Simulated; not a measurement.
# Random alloy of the tetragonal HfO2 with Si on Hf sites line, x = 0.0312 (96 atoms): from LDA to hybrid functionals, part 2 of 2

What does exact exchange change in random alloy of the tetragonal HfO2 with Si on Hf sites line, x = 0.0312 (96 atoms)?

Kohn-Sham DFT, PBE, PAW (set soft_2), plane waves.

The cell: 31 Hf, 64 O and 1 Si. The host structure and its lattice constant were typed by rule, without a check against the phase diagram. Only the Γ point is sampled, in a cell whose shortest periodic width is 10 Å. No spin–orbit coupling is included.

So far. Step 9 (A run with a doubtful setting): The fault in the input: an unknown accuracy word (support_functions.accuracy = "tight"). The fix is to type low, medium or high. Step 10 (Other settings): Forces differ from the reference by 0.53 meV/Å r.m.s., 0.10 % of their size; the energy by -4.4 meV/atom.

**12. The reference in detail**

With the settings judged, the reference run is read for its physics.

Neighbours are counted within 2.82 Å (O-Hf), 2.16 Å (O-Si).

Length of the force by element and coordination:

```csv
element,coordination,atoms,mean length of the force (eV/Å),spread,least,most
Hf,all,31,0.79,0.263,0.293,1.32
O,all,64,0.693,0.616,0.0648,3.03
O,3,4,0.525,0.181,0.375,0.825
O,4,60,0.704,0.633,0.0648,3.03
Si,all,1,0.472,0,0.472,0.472
```

Löwdin charges by element and coordination (they lack the spilled electrons, 0.032 e an atom on average):

```csv
element,coordination,atoms,mean charge (e),spread,least,most
Hf,all,31,1.45,0.0066,1.44,1.46
O,all,64,-0.677,0.0077,-0.696,-0.660
O,3,4,-0.678,0.0029,-0.680,-0.673
O,4,60,-0.677,0.0079,-0.696,-0.660
Si,all,1,1.36,0,1.36,1.36
```

Density of states as counts of states in windows of 1 eV (from the Fermi level), total and the larger projections:

```csv
from (eV),to (eV),total,O p,Hf d,O s,Hf f
-18,-17,91.3,0.3,10.9,75.2,0.6
-17,-16,2.2,0.0,0.1,2.0,0.1
-16,-12,0.0,0.0,0.0,0.0,0.0
-12,-11,434.0,1.4,0.2,0.5,431.8
-11,-9,0.0,0.0,0.0,0.0,0.0
-9,-8,1.9,1.0,0.2,0.1,0.0
-8,-7,0.2,0.1,0.0,0.0,0.0
-7,-6,13.6,9.1,3.0,0.1,0.0
-6,-5,77.7,55.8,18.7,0.2,0.2
-5,-4,68.3,51.6,11.1,1.3,0.3
-4,-3,86.1,72.6,9.1,1.1,0.4
-3,-2,64.7,56.0,6.4,0.8,0.2
-2,-1,71.4,66.3,3.4,0.2,0.3
-1,1,0.0,0.0,0.0,0.0,0.0
1,2,2.0,0.8,0.3,0.1,0.0
2,3,0.0,0.0,0.0,0.0,0.0
3,4,26.3,1.7,23.3,0.4,0.0
4,5,97.7,12.3,80.6,0.8,0.0
```

The curve was stored every 0.100 eV, coarse against its broadening of 0.08 eV, so these counts are rough.

Between -26 and -18 eV lie 34 more states.

The stored curve holds about 946 of the 1194 electrons; the rest, give or take the few that broadening carries across the Fermi level, lie in deeper levels below its range.

The levels nearest the highest filled one (over half full), pooled over k-points and spins:

```csv
level less the highest filled one (eV),occupation
-0.114,2
-0.0828,2
-0.0445,2
-0.035,2
-0.0025,2
0,2
2.43,0
4.61,0
4.63,0
4.95,0
4.96,0
4.98,0
```

Valence density in the ac plane at fractional y = 0.623, with atoms of Hf and Si within 0.2 Å of it. It is the smooth field of the valence electrons, not physical close to the nuclei.

Ten steps, logarithmic in the rise over the least value, from '_' (0 e/Å³) to '@' (28 e/Å³), each cell a mean:
```
________......__....________________....::--::....______
________............________________..==####**::..______
________....____....________________::**@@@@%%==..______
________....____....________________::**%%@@##--..______
________............________________..--++++==..________
__________________________________....__....____..______
::::..________________....::--::....______________....::
##**--..______________..==####**--..______________..==**
@@%%++..______________::**@@@@%%==..______________::**@@
@@%%==..______________::++%%@@##==..______________::++%%
++==::..______________..::==++==::..______________..::++
........__________________......__..__________________..
________....::--::....______________....::--::....______
________..==####++::..______________..==####**--..______
________--##@@@@%%==..______________::**@@@@%%==..______
________::**%%@@##--..______________::++%%@@##==..______
________..--++++==..________________..--++++==::..______
______....__....____..______________..__..........______
::::....______________....::::....________________....::
##**--..______________..==**##++::..______________..==**
@@%%++..______________::**@@@@%%==..______________::**@@
@@##==..______________::**%%@@##==..______________::++%%
++==::..______________..--++**==::..______________..--++
........________________........__..____________....__..
```
Columns run along a (10.1 Å), rows up along c (10.4 Å). Atoms in or near the plane, at fractional coordinates: Hf at (0.25, 0.38), Hf at (0.00, 0.12), Si at (0.25, 0.87), Hf at (0.00, 0.62), Hf at (0.75, 0.38), Hf at (0.50, 0.12), Hf at (0.75, 0.88), Hf at (0.50, 0.63).

Electrostatic potential energy in the ac plane at fractional y = 0.623, with atoms of Hf and Si within 0.2 Å of it. With pseudopotentials it is smooth inside the atoms' cores, unlike the true potential.

Values in eV, 13 rows by 16 columns, each cell a mean:
```
 18  19  16   1  -3  12  19  18  18  18  12  -6  -9   8  18  19
 20  19   9 -23 -26  -2  17  20  19  17   2 -23 -22  -6  16  20
 19  19  15   0  -5  12  19  18  18  18  12  -5  -8   9  18  19
  1  12  18  18  18  19  15   3   0  11  18  17  17  18  16   5
-22  -7  15  19  20  18   4 -22 -23  -7  15  19  20  18   6 -21
-18   0  16  19  19  18  10 -12 -16   2  17  19  19  18  10 -13
 13  16  16   9   8  15  18  15  14  17  17  10   8  15  18  14
 19  17   4 -20 -21  -1  17  19  19  18   6 -19 -21  -2  16  19
 19  17   5 -19 -21   0  17  19  19  18   7 -18 -21  -2  16  19
 14  17  16  10   9  16  18  15  14  17  17  11   9  15  18  15
-16   2  17  19  19  18  10 -12 -16   3  17  19  19  18  10 -12
-22  -7  15  19  20  18   3 -22 -23  -6  16  19  20  18   5 -22
  0  12  19  19  19  19  15   3  -1  11  18  17  17  18  15   4
```
Columns run along a (10.1 Å; values clipped at the 3rd and 97th percentile), rows up along c (10.4 Å). Atoms in or near the plane, at fractional coordinates: Hf at (0.25, 0.38), Hf at (0.00, 0.12), Si at (0.25, 0.87), Hf at (0.00, 0.62), Hf at (0.75, 0.38), Hf at (0.50, 0.12), Hf at (0.75, 0.88), Hf at (0.50, 0.63).

Mean Löwdin charges: Hf +1.45, O -0.68, Si +1.36 e.

**13. Structure statistics**

These statistics describe the geometry on which the runs were made.

Density 10.2 g/cm³, 11.16 Å³ an atom.

Pair distribution functions g(r), in bins of 0.2 Å:

```csv
r (Å),total,O-O,O-Hf,O-Si,Hf-Hf,Hf-Si,Si-Si
2.00,2.30,0.00,5.20,4.64,0.00,0.00,0.00
2.20,0.45,0.00,1.00,1.48,0.00,0.00,0.00
2.40,2.10,0.00,4.72,4.72,0.00,0.00,0.00
2.60,2.64,5.94,0.00,0.00,0.00,0.00,0.00
2.80,0.00,0.00,0.00,0.00,0.00,0.00,0.00
3.00,0.00,0.00,0.00,0.00,0.00,0.00,0.00
3.20,0.73,1.66,0.00,0.00,0.00,0.00,0.00
3.40,0.36,0.81,0.00,0.00,0.00,0.00,0.00
3.60,2.28,2.08,0.00,0.00,12.19,12.58,0.00
3.80,0.00,0.00,0.00,0.00,0.00,0.00,0.00
4.00,1.45,1.64,1.62,1.22,0.00,0.00,0.00
4.20,2.07,0.00,4.66,4.62,0.00,0.00,0.00
4.40,1.83,2.69,1.42,1.78,0.00,0.00,0.00
4.60,0.54,0.02,1.20,1.28,0.00,0.00,0.00
4.80,0.00,0.00,0.00,0.00,0.00,0.00,0.00
5.00,0.62,0.93,0.00,0.00,1.91,2.15,0.00
5.20,0.42,0.65,0.00,0.00,1.15,1.01,0.00
5.40,1.52,0.88,2.56,2.26,0.00,0.00,0.00
5.60,1.32,1.97,0.99,1.28,0.00,0.00,0.00
5.80,1.30,1.32,1.60,1.59,0.00,0.00,0.00
6.00,0.64,1.44,0.00,0.00,0.00,0.00,0.00
6.20,1.02,0.83,0.00,0.00,5.79,6.01,0.00
6.40,1.57,2.34,0.60,0.80,2.32,2.40,0.00
6.60,1.44,0.14,3.10,2.92,0.00,0.00,0.00
6.80,0.26,0.00,0.59,0.58,0.00,0.00,0.00
7.00,0.24,0.01,0.54,0.54,0.00,0.00,0.00
7.20,0.92,1.38,0.00,0.00,2.75,3.15,0.00
7.40,1.81,1.13,2.86,3.12,0.30,0.00,0.00
```

Bonds by pair of elements; cutoffs follow the first minimum of g(r), held within bounds set by covalent radii, and pairs that aren't listed don't count as bonded:

```csv
pair A-B,cutoff (Å),bonds,mean length (Å),spread (Å),shortest (Å),B about A,A about B
O-Hf,2.82,248,2.23,0.154,2.01,3.88,8
O-Si,2.16,4,2.08,0.02,2.06,0.062,4
```

How many atoms have how many bonded neighbours:

```csv
element,mean,3,4,8
Hf,8,0,0,31
O,3.94,4,60,0
Si,4,0,1,0
```

Counting bonds as in the table, all Hf atoms have 8, 94 % of O atoms have 4 and all Si atoms have 4 bonded neighbours.

The surroundings of O33, which has 3 bonded neighbours where the commonest count for O is 4, nearest first, numbered as they follow in the input and with coordinates relative to it.

```csv
atom,x,y,z,distance (Å),bonds,Löwdin charge (e),Fx,Fy,Fz (eV/Å)
O33,0.00,0.00,0.00,0.00,3,-0.68,0.17,-0.35,0.00
Hf79,1.27,-1.29,1.03,2.09,8,1.46,-0.24,0.54,0.31
Hf25,-1.26,1.28,1.06,2.09,8,1.44,0.22,-0.35,-0.44
Si38,-1.25,-1.25,-1.57,2.37,4,1.36,-0.19,0.34,0.27
Hf92,1.29,1.25,-1.57,2.39,8,1.46,-0.51,0.79,0.92
O47,-2.51,0.00,-0.51,2.56,4,-0.66,1.65,-1.86,-1.44
O95,2.54,0.02,-0.51,2.59,4,-0.66,-0.04,-0.38,-0.22
O17,0.01,2.54,-0.50,2.59,4,-0.68,0.28,-0.12,-0.55
O41,0.01,-2.55,-0.48,2.59,4,-0.66,-1.56,1.68,-1.29
O46,-0.01,0.01,-2.62,2.62,4,-0.66,-1.65,-2.10,1.44
O34,0.02,-0.01,2.65,2.65,4,-0.68,-0.38,-0.20,0.14
```

The column of bonds counts only the pairs O-Hf within 2.82 Å, O-Si within 2.16 Å; other neighbours, such as metal atoms beside each other in a compound, aren't counted, and periodic images can show an atom twice.

**14. What came out**

| Item | Value |
| --- | --- |
| free energy per atom | -5463.2736 eV/atom |
| density | 10.21 g/cm³ |
| pressure | 2.238 GPa |
| r.m.s. force component | 0.5161 eV/Å |
| gap (highest filled to lowest empty level) | 2.432 eV |
| wall time of the 8 DFT runs | 41 min |

What this shows: In order of size, the gap is 2.35 eV (LDA), 2.41 eV (PBEsol), 2.43 eV (PBE), 2.93 eV (r2SCAN), 3.84 eV (HSE06), 4.12 eV (B3LYP) and 4.59 eV (PBE0). Among the changes of functional, dispersion, potentials or spin set against this reference, functional LDA moves the forces most, by 67 meV/Å r.m.s. (13 %). The gap changes by +1.41 eV with HSE06.

Between filled and empty levels lie 2.43 eV at Γ alone; the mesh holds the band edges only if they fold onto it, so the gap at this level can be narrower or closed. Counting bonds as in the table, all Hf atoms have 8, 94 % of O atoms have 4 and all Si atoms have 4 bonded neighbours.

What to keep in mind: The geometry was built by rule, was displaced at random and isn't relaxed at this level: its force components are 0.52 eV/Å r.m.s. The pressure of 2.2 GPa belongs to a cell and atoms that aren't relaxed at this level.

Wall times in the study that this comes from, which may hold more runs than are used here (SCF and DOS, Hf31SiO64, 96 atoms, k-mesh 1×1×1), all on 4 threads of Arm Neoverse V2, shared host:

| level | cutoff | wall time |
| --- | --- | --- |
| PBE | 420 eV | 42 s |
| HSE06 | 420 eV | 12 min |
| r2SCAN | 500 eV | 71 s |
| LDA | 420 eV | 40 s |
| PBE0 | 420 eV | 13 min |
| PBEsol | 420 eV | 40 s |
| B3LYP | 420 eV | 12 min |
| PBE | 550 eV | 52 s |

[Logs are printed without paths, hosts, clocks, repeated set-up lines and the standing remarks that a program may print on its own settings, such as how far it seeks lower states.]

[Hosts, paths, dates, database ids (printed as entryN), source tags and the programs' standing remarks are cut or masked in the printed files.]
